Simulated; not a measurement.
# VBiO4 (Dreyerite): converging the G0W0 gap

Aim: see how the G0W0 gap of VBiO4 (Dreyerite) on r2SCAN moves with empty bands and screening cutoff, and what each rung costs.

Calculated with an electronic-structure code; G0W0 on r2SCAN, plane waves, PAW; PAW set soft_1.

## 1. The structure

It takes space group I4_1/amd (No. 141, tetragonal). Conventional cell: a = 7.303 Å, b = 7.303 Å, c = 6.584 Å, α = 90.00°, β = 90.00°, γ = 90.00°. Nearest to V lie 4 O at 1.72 Å. Bi has 8 O at 2.39 to 2.56 Å nearest. Nearest to O lie 1 V at 1.72 Å and 2 Bi at 2.39 to 2.56 Å. Farther neighbours and most contacts between anions are not listed.

Geometry: measured cell, ions relaxed with r2SCAN. The runs that relaxed it are not among those shown. Spin-orbit coupling is left out unless a step names it.

## 2. 158 empty bands, screening to 54 eV

Now the one-shot GW correction: screening in the RPA, then the self-energy of the levels asked for. This step takes PAW set soft_1 files.

File input.yaml:

```yaml
crystal:
  lattice:
    - [-3.6515, 3.6515, 3.292]
    - [3.6515, -3.6515, 3.292]
    - [3.6515, 3.6515, -3.292]
  atoms:
    - { symbol: V, position: [0.5, 0.5, 0.0] }
    - { symbol: V, position: [0.25, 0.75, 0.5] }
    - { symbol: Bi, position: [0.75, 0.25, 0.5] }
    - { symbol: Bi, position: [0.0, 0.0, 0.0] }
    - { symbol: O, position: [0.152062534, 0.3328889632, 0.8191735708] }
    - { symbol: O, position: [0.0828889632, 0.7637153925, 0.6808264292] }
    - { symbol: O, position: [0.5137153925, 0.3328889632, 0.1808264292] }
    - { symbol: O, position: [0.0828889632, 0.402062534, 0.3191735708] }
    - { symbol: O, position: [0.597937466, 0.9171110368, 0.6808264292] }
    - { symbol: O, position: [0.6671110368, 0.847937466, 0.1808264292] }
    - { symbol: O, position: [0.2362846075, 0.9171110368, 0.3191735708] }
    - { symbol: O, position: [0.6671110368, 0.4862846075, 0.8191735708] }
kpoints:
  mp_grid: { grid: [4, 4, 4] }
hamiltonian:
  xc: r2scan
  pseudopotentials: { kind: paw, paw: { folder: soft_1 } }
scf:
  occupations: { method: fixed }
gw:
  n_empty_bands: 158
  ecut_chi: 54
  qp_bands: [v4, c4]
  qp_kpoints: band_edges
  screening: { model: contour_deformation }
```

The run is started by

```bash
dft run input.yaml --threads 3 --pin off --max-ram 92160MiB --backend cuda --events-out ev --progress --plain --runs-dir out --devices 1 --max-vram 13GiB
```

Numbers of over 12 decimals in the logs are rounded to 6 here.

Log:

```text
GPUs: using 1 of 1 available (devices: 1).
Engine: dft, x86_64-unknown-linux-gnu
Pseudopotentials: kind: paw
Pseudopotential: V, paw, valence charge 13, recommended cutoff 500 eV (meta_gga), soft_1/V.paw
Pseudopotential: Bi, paw, valence charge 15, recommended cutoff 500 eV (meta_gga), soft_1/Bi.paw
Pseudopotential: O, paw, valence charge 6, recommended cutoff 500 eV (meta_gga), soft_1/O.paw
Functional definition: r2SCAN
  parameter k0 = 0.174
  parameter k1 = 0.065
  parameter a1 = 4.9479
  exchange = r2scan_x(k0 = k0, k1 = k1, a1 = a1)
  correlation = r2scan_c
device memory: the entry about to start is reckoned to put 3.5 GiB on a device that reports 39.9 GiB free (of which the cap on the GPU budget leaves the run 13.0 GiB)
GPU FFT provider: cuFFT
GPU libraries: cuBLAS 13.8.2, cuFFT 12.4.0, cuSOLVER 12.3.4
Crystal: 12 atoms, lattice volume = 175.575 Å³
Basis set: ecut = 500 eV, 4449 PW (Γ), exchange–correlation on 180×180×180 points (64 copies of the dense FFT grid, shifted against one another)
Bands: 64, of which v1, the nominal top of the filled ones, is band 52 counted from 1 (51 counted from 0)
Symmetry: 16 space group operations
Space group: I41/amd (ITA 141), of the structure as read, at distance tolerance 5.6e-5 Å
k-points: 13 of 64
Non-local potential: V, projectors of the file, l = 0: 3, l = 1: 2, l = 2: 3, l = 3: 1
Non-local potential: Bi, projectors of the file, l = 0: 2, l = 1: 2, l = 2: 2, l = 3: 1
Non-local potential: O, projectors of the file, l = 0: 2, l = 1: 2, l = 2: 1
PAW form: soft (Blöchl's): semilocal exchange-correlation on the pseudo side does not see the compensation charge
PAW frozen core: V, regenerated for the run's functional (the file was generated under x = pbe(κ = 0.804, μ = 0.219515), c = pbe(β = 0.066725))
PAW frozen core: Bi, regenerated for the run's functional (the file was generated under x = pbe(κ = 0.804, μ = 0.219515), c = pbe(β = 0.066725))
PAW frozen core: O, regenerated for the run's functional (the file was generated under x = pbe(κ = 0.804, μ = 0.219515), c = pbe(β = 0.066725))
PAW one-centre angular grid: V, 590 points (default); XC on 160 Gauss nodes
PAW one-centre angular grid: Bi, 590 points (default); XC on 160 Gauss nodes
PAW one-centre angular grid: O, 302 points (default); XC on 160 Gauss nodes
Initial density: superposition of atomic densities (chi_scale 0.1, normalization cell, long waves kept (reshape's long-wave potential 0.01 eV rms))
Initial wavefunctions: pseudopotential atomic-orbital guess
GPU buffer pool allocated for 91125 grid points (all kernels)
GPU transforms: local potential and band sums: pruned to the plane-wave sphere, on 45×45×45
Functional: x = r2scan, c = r2scan; τ floored in thin density (d = 2e-4 eV/Å³)
SCF iter   1: F=—  HF=-35215.685630 eV  |F-HF|=—  |Δ(HF+E_count)|=         —  Δρ=6.67e-2  dr2=1.36e1  dr2_τ=9.56e-1  ethr=3.10e-3  ⟨swp⟩=4.1  Hψ=2590  notcnv=0  defer=104
preconditioner: auto → Resta (q_TF=auto, 2.500 Å⁻¹)  ε∞=4.4  [insulator: Δε(μ)=2.333 eV  Ē_g=14.202 eV  n_scr=46 (ndim 8)  ℏωp=26.3 eV  f_vac=0.026  ε∞_Penn≈4.4]
SCF iter   2: F=—  HF=-35214.112899 eV  |F-HF|=—  |Δ(HF+E_count)|=    1.57e0  Δρ=4.99e-2  dr2=4.20e0  dr2_τ=2.18e-1  ethr=3.10e-3  ⟨swp⟩=3.3  Hψ=1593  notcnv=0  defer=109
SCF iter   3: F=—  HF=-35214.324120 eV  |F-HF|=—  |Δ(HF+E_count)|=   2.11e-1  Δρ=4.64e-2  dr2=4.53e0  dr2_τ=3.41e-1  ethr=3.10e-3  ⟨swp⟩=2.1  Hψ=1670  notcnv=0  defer=98
SCF iter   4: F=—  HF=-35213.930057 eV  |F-HF|=—  |Δ(HF+E_count)|=   3.94e-1  Δρ=1.18e-2  dr2=1.52e-1  dr2_τ=1.22e-2  ethr=3.10e-3  ⟨swp⟩=2.1  Hψ=1084  notcnv=0  defer=88
SCF iter   5: F=—  HF=-35213.965710 eV  |F-HF|=—  |Δ(HF+E_count)|=   3.57e-2  Δρ=2.27e-3  dr2=5.93e-3  dr2_τ=6.91e-4  ethr=1.46e-4  ⟨swp⟩=2.0  Hψ=1347  notcnv=0  defer=97
SCF iter   6: F=—  HF=-35213.968821 eV  |F-HF|=—  |Δ(HF+E_count)|=   3.11e-3  Δρ=5.22e-4  dr2=5.53e-4  dr2_τ=2.66e-5  ethr=5.71e-6  ⟨swp⟩=2.0  Hψ=1111  notcnv=0  defer=130
SCF iter   7: F=—  HF=-35213.969006 eV  |F-HF|=—  |Δ(HF+E_count)|=   1.85e-4  Δρ=2.91e-4  dr2=2.01e-4  dr2_τ=6.74e-6  ethr=5.32e-7  ⟨swp⟩=2.3  Hψ=1194  notcnv=0  defer=130
SCF iter   8: F=—  HF=-35213.968993 eV  |F-HF|=—  |Δ(HF+E_count)|=   1.27e-5  Δρ=6.21e-5  dr2=9.74e-6  dr2_τ=9.70e-8  ethr=1.93e-7  ⟨swp⟩=1.9  Hψ=920  notcnv=0  defer=85
SCF iter   9: F=—  HF=-35213.968993 eV  |F-HF|=—  |Δ(HF+E_count)|=   2.01e-7  Δρ=8.48e-6  dr2=2.28e-7  dr2_τ=5.79e-9  ethr=9.36e-9  ⟨swp⟩=2.1  Hψ=1086  notcnv=0  defer=85
SCF iter  10: F=-35213.968993 eV  HF=-35213.968994 eV  |F-HF|=1.52e-8  |Δ(HF+E_count)|=   5.96e-8  Δρ=3.05e-6  dr2=2.40e-8  dr2_τ=6.37e-10  ethr=9.62e-11  ⟨swp⟩=9.8  Hψ=2926  notcnv=0
SCF 1 converged in 10 iterations: F = -35213.968993 eV  dr2 = 2.40e-8
  greatest PAW one-centre occupation: 1.000 electrons in one spin orbital (limit 2), on the V atom at site 1 (counted from 0), in its partial waves of l = 0
device memory: the entry about to start is reckoned to put 4.2 GiB (of the 4.3 GiB reckoned in all, the device holds 0.1 GiB already) on a device that reports 37.4 GiB free (of which the cap on the GPU budget leaves the run 12.9 GiB)
NSCF: frozen V_eff on 13 k-points
the band table was solved once the SCF had ended and its energy, with any forces and stress, was formed, with the checks that follow a solve (3070 applications of the Hamiltonian). They found nothing against the state; the energy, forces and stress were not computed again (output.eigenvalues in the input reference)
device memory: the entry about to start is reckoned to put 2.8 GiB on a device that reports 34.6 GiB free (of which the cap on the GPU budget leaves the run 13.0 GiB)
NSCF: frozen V_eff on 13 k-points
G₀W₀ screening: q 1/13
[... further progress lines ...]
device memory: the entry about to start is reckoned to put 0.8 GiB on a device that reports 33.7 GiB free (of which the cap on the GPU budget leaves the run 13.0 GiB)
NSCF: frozen V_eff on 1 k-points
SCF converged after 10 iterations
Free energy (F): -35213.968993 eV
Harris-Foulkes:  -35213.968994 eV  (|F-HF|=1.52e-8)
Internal energy: -35213.968993 eV  (E = F + TS)
E sigma→0 (E₀):  -35213.968993 eV
Fermi energy:    5.924880 eV
--- Per-component energies (eV) ---
  E_band       = -981.742708
  E_kinetic    = 2434.357332
  E_local      = -8949.325747  (includes V_loc(G=0)·N_el)
  E_nonlocal   = 1387.754711
  E_hartree    = 3429.648289
  E_xc         = -1073.740647
  E_vxc        = -1427.813967  (∫ρ·V_xc dr)
  E_paw        = -24945.858380  (= ΣΔE_a)
  E_vpaw       = -1380.207506  (= ΣTr[D̂ρ^β])
  E_aug_tail   = 0.003532  (compensation charges beyond the density's cutoff)
  E_vtau       = 94.201985  (kinetic-family band-sum trace: ∫τ·v_τ [+ j·A + Jᵃ·Aᵃ] dr)
  E_ewald      = -7497.771717
  E_core_change = 0.963634  (= ΣΔE_core)
  E_smearing   = -0.000000  (= −TS)
  E_closure    = -0.000000  (closes the sum)
  Σ components = -35213.968993   (vs F -35213.968993, Δ=0.00e0)
--- Band table (eV; the first three rows and the last of 13) ---
  k-point 0: bands = [... 48 lower, 5.2536, 5.4227, 5.4227, 5.6508, 9.4641, 9.9996, 10.0343, 10.0460, ... 8 higher]
  k-point 1: bands = [... 48 lower, 5.3157, 5.3186, 5.5302, 5.5813, 9.4882, 9.8638, 9.9878, 10.0902, ... 8 higher]
  k-point 2: bands = [... 48 lower, 5.3326, 5.3326, 5.5606, 5.5606, 9.6391, 9.6391, 9.9455, 9.9455, ... 8 higher]
  k-point 12: bands = [... 48 lower, 5.1690, 5.1690, 5.3966, 5.3966, 9.8044, 9.8044, 9.9154, 9.9154, ... 8 higher]
--- G₀W₀: contour deformation, 6 samples at zero and on the imaginary axis and 1 off it, 64 q-points, 158 empty bands' worth ---
  eigenvalues of the whole cell's RPA ε∞ on this k-mesh (on a slab, of 1 + 4πα/V) = 4.5839, 4.5839, 5.9488; static W/v taken at q = 0 is 0.199559
  gw.qp_kpoints: band_edges: 12 of 13 stored k-points solved, in 1 pass; an edge of the gap read off the rows below is read off those points alone
    valence top: of the k-points left out ik 12 came nearest to being solved in a further pass, in band 51 (counted from 1, as in the quasiparticle table): it holds the edge there only if its correction is more favourable than any solved in that band by at least 0.540 eV; those differ by 0.221 eV
    conduction bottom: of the k-points left out ik 12 came nearest to being solved in a further pass, in band 54 (counted from 1, as in the quasiparticle table): it holds the edge there only if its correction is more favourable than any solved in that band by at least 0.624 eV; those differ by 0.269 eV
    ik  band        ε_KS         Σx   Σc(E_QP)       V_xc       Z   E_QP_lin       E_QP  E_QP is
     0    49      5.2536   -25.2568     4.9636   -20.3869  0.7274     5.3471     5.3473  root
     0    50      5.4227   -25.5242     4.7435   -20.9902  0.7339     5.6315     5.6322  root
     0    51      5.4227   -25.5242     4.7435   -20.9902  0.7339     5.6315     5.6322  root
     0    52      5.6508   -25.6188     4.8910   -20.8814  0.7317     5.8039     5.8043  root
     0    53      9.4641   -15.8355    -5.7927   -23.4236  0.7276    11.3295    11.2596  root
     0    54      9.9996   -17.0825    -5.5980   -24.5626  0.7152    11.9692    11.8816  root
     0    55     10.0343   -16.8380    -5.7249   -24.4171  0.7161    11.9794    11.8886  root
     0    56     10.0460   -14.5535    -5.0006   -21.1195  0.7550    11.6555    11.6114  root
     1    49      5.3157   -25.3731     4.7423   -20.8233  0.7333     5.5075     5.5081  root
     1    50      5.3186   -24.7291     3.9044   -21.0409  0.7495     5.5341     5.5348  root
     1    51      5.5302   -25.4674     4.8887   -20.7158  0.7311     5.6670     5.6674  root
     1    52      5.5813   -25.1713     4.2601   -21.1685  0.7420     5.8375     5.8385  root
     1    53      9.4882   -15.7898    -5.6135   -23.1709  0.7313    11.3217    11.2558  root
     1    54      9.8638   -16.7114    -5.4982   -24.0402  0.7227    11.7737    11.6944  root
     1    55      9.9878   -16.9258    -5.6796   -24.4749  0.7160    11.9455    11.8573  root
     1    56     10.0902   -16.8000    -5.6288   -24.2476  0.7214    11.9947    11.9090  root
     2    49      5.3326   -25.2683     4.9054   -20.4789  0.7295     5.4483     5.4486  root
     2    50      5.3326   -25.2683     4.9054   -20.4789  0.7295     5.4483     5.4486  root
     2    51      5.5606   -24.8223     3.8469   -21.2582  0.7486     5.8422     5.8434  root
     2    52      5.5606   -24.8223     3.8469   -21.2582  0.7486     5.8422     5.8434  root
     2    53      9.6391   -16.1654    -5.3714   -23.3030  0.7310    11.4729    11.4054  root
     2    54      9.6391   -16.1654    -5.3714   -23.3030  0.7310    11.4729    11.4054  root
     2    55      9.9455   -16.7884    -5.7287   -24.3704  0.7182    11.8852    11.7988  root
     2    56      9.9455   -16.7884    -5.7287   -24.3704  0.7182    11.8852    11.7988  root
[...]
11    49      5.1809   -24.9932     4.8878   -20.1866  0.7285     5.2621     5.2622  root
    11    50      5.1809   -24.9932     4.8878   -20.1866  0.7285     5.2621     5.2622  root
    11    51      5.5293   -24.8319     3.7671   -21.3556  0.7499     5.8190     5.8202  root
    11    52      5.5293   -24.8319     3.7671   -21.3556  0.7499     5.8190     5.8202  root
    11    53      9.6490   -15.8989    -5.2176   -22.8318  0.7390    11.4246    11.3642  root
    11    54      9.6490   -15.8989    -5.2176   -22.8318  0.7390    11.4246    11.3642  root
    11    55      9.9024   -16.5138    -5.5871   -23.9213  0.7223    11.8015    11.7228  root
    11    56      9.9024   -16.5138    -5.5871   -23.9213  0.7223    11.8015    11.7228  root
```

Run time: 36 s. Hardware: 1 × NVIDIA H100 80GB HBM3 (shared by 6 runs) with 3 threads of AMD EPYC 7R13 (Zen 3), shared host; peak memory 1.6 GiB; 20 s of CPU time.

Reading the cycles: dr2 is the Hartree energy of the density residual (eV), the measure of convergence; HF is the Harris–Foulkes estimate of the energy, which meets the free energy F at convergence.

Numbers from this step:

```yaml
bands_summed: 210
rpa_eps_infinity_on_this_mesh_eigenvalues: 4.584, 4.584, 5.949
plane_waves_in_the_screening_matrix: 159
q_points_in_the_mesh: 64
g0w0_gap_on_the_mesh: 4.540 eV
k_of_the_valence_top: 0.25, -0.5, -0.5
k_of_the_conduction_bottom: 0, -0.5, 0
starting_gap_on_the_mesh: 3.169 eV
z_at_the_valence_top: 0.7640
z_at_the_conduction_bottom: 0.7436
least_direct_g0w0_gap_on_the_computed_points: 4.563 eV
```

The gap on the mesh goes from 3.17 eV to 4.54 eV, a correction of +1.37 eV. Between the two edge states, bare exchange in place of the xc potential would open the gap by 10.15 eV, and correlation takes back 8.78 eV.

## 3. 447 empty bands, screening to 108 eV

Bands and screening cutoff are moved together, since each hides the error of the other.

input.yaml, as its differences from that of step 2:

```diff
@@ -26,4 +26,4 @@
 gw:
-  n_empty_bands: 158
-  ecut_chi: 54
+  n_empty_bands: 447
+  ecut_chi: 108
   qp_bands: [v4, c4]
```

Log:

```text
GPUs: using 1 of 1 available (devices: 1).
[...]
GPU FFT provider: cuFFT
GPU libraries: cuBLAS 13.8.2, cuFFT 12.4.0, cuSOLVER 12.3.4
Crystal: 12 atoms, lattice volume = 175.575 Å³
Basis set: ecut = 500 eV, 4449 PW (Γ), exchange–correlation on 180×180×180 points (64 copies of the dense FFT grid, shifted against one another)
Bands: 64, of which v1, the nominal top of the filled ones, is band 52 counted from 1 (51 counted from 0)
Symmetry: 16 space group operations
[...]
k-points: 13 of 64
[...]
GPU buffer pool allocated for 91125 grid points (all kernels)
[...]
SCF iter   1: F=—  HF=-35215.685630 eV  |F-HF|=—  |Δ(HF+E_count)|=         —  Δρ=6.67e-2  dr2=1.36e1  dr2_τ=9.56e-1  ethr=3.10e-3  ⟨swp⟩=4.1  Hψ=2590  notcnv=0  defer=104
[...]
SCF iter  10: F=-35213.968993 eV  HF=-35213.968994 eV  |F-HF|=1.52e-8  |Δ(HF+E_count)|=   5.96e-8  Δρ=3.05e-6  dr2=2.40e-8  dr2_τ=6.37e-10  ethr=9.62e-11  ⟨swp⟩=9.8  Hψ=2926  notcnv=0
SCF 1 converged in 10 iterations: F = -35213.968993 eV  dr2 = 2.40e-8
[...]
NSCF: frozen V_eff on 13 k-points
[...]
G₀W₀ screening: q 1/13
[... further progress lines ...]
[...]
SCF converged after 10 iterations
Free energy (F): -35213.968993 eV
[...]
Internal energy: -35213.968993 eV  (E = F + TS)
E sigma→0 (E₀):  -35213.968993 eV
Fermi energy:    5.924880 eV
[...]
--- Band table (eV; the first three rows and the last of 13) ---
  k-point 0: bands = [... 48 lower, 5.2536, 5.4227, 5.4227, 5.6508, 9.4641, 9.9996, 10.0343, 10.0460, ... 8 higher]
  k-point 1: bands = [... 48 lower, 5.3157, 5.3186, 5.5302, 5.5813, 9.4882, 9.8638, 9.9878, 10.0902, ... 8 higher]
  k-point 2: bands = [... 48 lower, 5.3326, 5.3326, 5.5606, 5.5606, 9.6391, 9.6391, 9.9455, 9.9455, ... 8 higher]
  k-point 12: bands = [... 48 lower, 5.1690, 5.1690, 5.3966, 5.3966, 9.8044, 9.8044, 9.9154, 9.9154, ... 8 higher]
[...]
bands read: the sum over 499 bands ends inside a degenerate multiplet in 5 slots, whose members it reads at an even weight; the widest, k=0: bands 499 to 500 (counted from 1) at 1/2 each
[...]
0    49      5.2536   -25.2568     4.7789   -20.3869  0.7203     5.1624     5.1626  root
     0    50      5.4227   -25.5242     4.5148   -20.9902  0.7266     5.4035     5.4035  root
     0    51      5.4227   -25.5242     4.5148   -20.9902  0.7266     5.4035     5.4035  root
     0    52      5.6508   -25.6188     4.6888   -20.8814  0.7242     5.6021     5.6021  root
     0    53      9.4641   -15.8355    -6.2319   -23.4236  0.7208    10.8571    10.8204  root
     0    54      9.9996   -17.0825    -6.0300   -24.5626  0.7075    11.4968    11.4496  root
     0    55     10.0343   -16.8380    -6.1789   -24.4171  0.7078    11.4816    11.4345  root
     0    56     10.0460   -14.5535    -5.3915   -21.1195  0.7493    11.2437    11.2204  root
[...]
11    53      9.6490   -15.8989    -5.6533   -22.8318  0.7319    10.9597    10.9286  root
    11    54      9.6490   -15.8989    -5.6533   -22.8318  0.7319    10.9597    10.9286  root
    11    55      9.9024   -16.5138    -6.0257   -23.9213  0.7148    11.3257    11.2843  root
    11    56      9.9024   -16.5138    -6.0257   -23.9213  0.7148    11.3257    11.2843  root
```

It took 46 s on 1 × NVIDIA H100 80GB HBM3 (shared by 6 runs) with 3 threads; peak memory 2.3 GiB; 74 s of CPU time.

This step gave:

```yaml
bands_summed: 499
rpa_eps_infinity_on_this_mesh_eigenvalues: 4.540, 4.540, 5.881
plane_waves_in_the_screening_matrix: 449
q_points_in_the_mesh: 64
g0w0_gap_on_the_mesh: 4.383 eV
k_of_the_valence_top: 0.25, -0.5, -0.5
k_of_the_conduction_bottom: 0, -0.5, 0
starting_gap_on_the_mesh: 3.169 eV
z_at_the_valence_top: 0.7573
z_at_the_conduction_bottom: 0.7371
least_direct_g0w0_gap_on_the_computed_points: 4.386 eV
```

Against the run with 4×4×4 mesh, 158 empty bands, screening to 54 eV, PAW set soft_1 files, the gap moves by −0.16 eV.

## 4. 962 empty bands, screening to 180 eV

input.yaml, as its differences from that of step 3:

```diff
@@ -26,4 +26,4 @@
 gw:
-  n_empty_bands: 447
-  ecut_chi: 108
+  n_empty_bands: 962
+  ecut_chi: 180.0
   qp_bands: [v4, c4]
```

Log:

```text
GPUs: using 1 of 1 available (devices: 1).
[...]
GPU FFT provider: cuFFT
GPU libraries: cuBLAS 13.8.2, cuFFT 12.4.0, cuSOLVER 12.3.4
Crystal: 12 atoms, lattice volume = 175.575 Å³
Basis set: ecut = 500 eV, 4449 PW (Γ), exchange–correlation on 180×180×180 points (64 copies of the dense FFT grid, shifted against one another)
Bands: 64, of which v1, the nominal top of the filled ones, is band 52 counted from 1 (51 counted from 0)
[...]
0    56     10.0460   -14.5535    -5.5954   -21.1195  0.7462    11.0321    11.0165  root
[...]
11    53      9.6490   -15.8989    -5.8753   -22.8318  0.7280    10.7273    10.7066  root
    11    54      9.6490   -15.8989    -5.8753   -22.8318  0.7280    10.7273    10.7066  root
    11    55      9.9024   -16.5138    -6.2558   -23.9213  0.7107    11.0821    11.0542  root
    11    56      9.9024   -16.5138    -6.2558   -23.9213  0.7107    11.0821    11.0542  root
[key lines of the parts left out:]
SCF converged after 10 iterations
Free energy (F): -35213.968993 eV
Fermi energy:    5.924880 eV
```

It took 1.7 min on 1 × NVIDIA H100 80GB HBM3 (shared by 6 runs) with 3 threads; peak memory 4.1 GiB.

This step gave:

```yaml
bands_summed: 1014
rpa_eps_infinity_on_this_mesh_eigenvalues: 4.510, 4.510, 5.837
plane_waves_in_the_screening_matrix: 951
g0w0_gap_on_the_mesh: 4.444 eV
k_of_the_valence_top: 0, -0.5, 0
k_of_the_conduction_bottom: 0, -0.5, 0
starting_gap_on_the_mesh: 3.169 eV
least_direct_g0w0_gap_on_the_computed_points: 4.444 eV
```

Against the run with 4×4×4 mesh, 447 empty bands, screening to 108 eV, PAW set soft_1 files, the gap moves by +0.06 eV.

(Continued in part 2 of 2.)

[Paths, hosts, dates, memory and timing lines, banners, echoed tables and standing remarks are left out of the program output.]

[Logs are printed without paths, hosts, clocks, repeated set-up lines and the standing remarks that a program may print on its own settings, such as how far it seeks lower states.]

[Runs of the session that timed out or met a known fault of the program may be left out.]

[Cells called generated may have been cut or substituted from an entry of the Crystallography Open Database or the Materials Project.]

[Hosts, paths, dates, database ids (printed as entryN), source tags and the programs' standing remarks are cut or masked in the printed files.]
